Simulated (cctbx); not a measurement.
**Diagnosing a refinement**

Cell a = 7.8500 Å, b = 8.3850 Å, c = 3.4880 Å, α = 90.00°, β = 90.00°, γ = 90.00°; space group Cmmm (no. 65).

Simulated single-crystal data (cctbx): Mo Kα, λ = 0.71073 Å, to d = 0.7 Å, 70 % of the full sphere, strongest reflection 5000 counts, noise from counting, a 6 % proportional error and a noise floor of 8 counts (s.d.); no absorption, and some extinction, which the refinements don't model.

An anisotropic refinement with weights 1/σ² prints:

```text
Rint 0.051, 224 unique reflections to 0.70 A
cycle     R1     wR2    GooF  max shift (A)
   1  0.2997  0.5773  12.590   0.02457
   2  0.2930  0.5587  12.183   0.00027
final R1 0.2930 wR2 0.5587 GooF 12.183  parameters 10  data/parameter 22.4
atom        x        y        z      Ueq    occ   su(xyz)  su(Uiso or U11)
In1    0.50000  0.00000  0.00000   0.0008  1.000  0.00000  0.0042  NPD
Mo1    0.00000  0.00000  0.50000  -0.0036  1.000  0.00000  0.0041  NPD
S1     0.50000  0.27606  0.00000  -0.0024  1.000  0.00259  0.0067  NPD
difference map: max 80.68 min -9.79 rms 4.18
Q1    0.1948  0.5000  0.5000    4   82.47  2.32 A from In1
Q2    0.0000  0.5000  0.0000    2   61.95  0.00 A from In1
Q3    0.0000  0.0000  0.5000    2   27.35  0.00 A from Mo1
Q4    0.1945  0.0000  0.0000    4   12.87  2.32 A from Mo1
Q5    0.0000  0.2204  0.0000    4   10.67  0.03 A from S1
Q6    0.0000  0.3962  0.0000    4    9.82  0.87 A from In1
```

**Question.** Can this result stand? If not, what is the likely fault?

Mend it. The fault: an atom left out, S at (0.6935, 0, 1/2). Against the right model at the same level, R1 goes from 0.0209 to 0.2930 and GooF from 1.04 to 12.18, the top difference peak, 82.5 e/Å³, lies 2.32 Å from In1 and In1, Mo1 and S1 go non-positive-definite. Q1 is the missing atom. With scattering power missing, scale and phases suffer, so peaks may also grow on the heavy atoms.

The compound is InMoS4. The right model at the same level gives:

```text
Rint 0.051, 224 unique reflections to 0.70 A
cycle     R1     wR2    GooF  max shift (A)
   1  0.0212  0.0477   1.049   0.00013
   2  0.0209  0.0471   1.036   0.00000
final R1 0.0209 wR2 0.0471 GooF 1.036  parameters 14  data/parameter 16.0
atom        x        y        z      Ueq    occ   su(xyz)  su(Uiso or U11)
In1    0.50000  0.00000  0.00000   0.0040  1.000  0.00000  0.0003
Mo1    0.00000  0.00000  0.50000   0.0043  1.000  0.00000  0.0003
S1     0.50000  0.27904  0.00000   0.0065  1.000  0.00018  0.0006
S2     0.69342  0.00000  0.50000   0.0057  1.000  0.00019  0.0006
difference map: max 0.92 min -2.17 rms 0.31
Q1    0.0000  0.1601  0.2948    8    0.94  1.15 A from S1
Q2    0.1867  0.4157  0.0000    8    0.92  1.63 A from In1
Q3    0.1307  0.4141  0.1230   16    0.89  1.33 A from In1
Q4    0.2229  0.5000  0.0000    4    0.84  1.75 A from In1
Q5    0.2500  0.2500  0.5000    4    0.78  2.14 A from S2
Q6    0.1250  0.5000  0.3905    8    0.78  0.66 A from S2
```

The model was made for the exercise: a known structure type with other elements put in, its volume estimated, not relaxed; displacement parameters are assumed.

Wall times of the underlying runs (cctbx, InMoS4), all on 1 thread of Arm Neoverse N1, shared host:

| run | wall time |
| --- | --- |
| refinement | 0.49 s |
| refinement (altered settings) | 0.53 s |

[Middle refinement cycles are left out of these outputs.]

[Logs are printed without paths, hosts, clocks, repeated set-up lines and the standing remarks that a program may print on its own settings, such as how far it seeks lower states.]
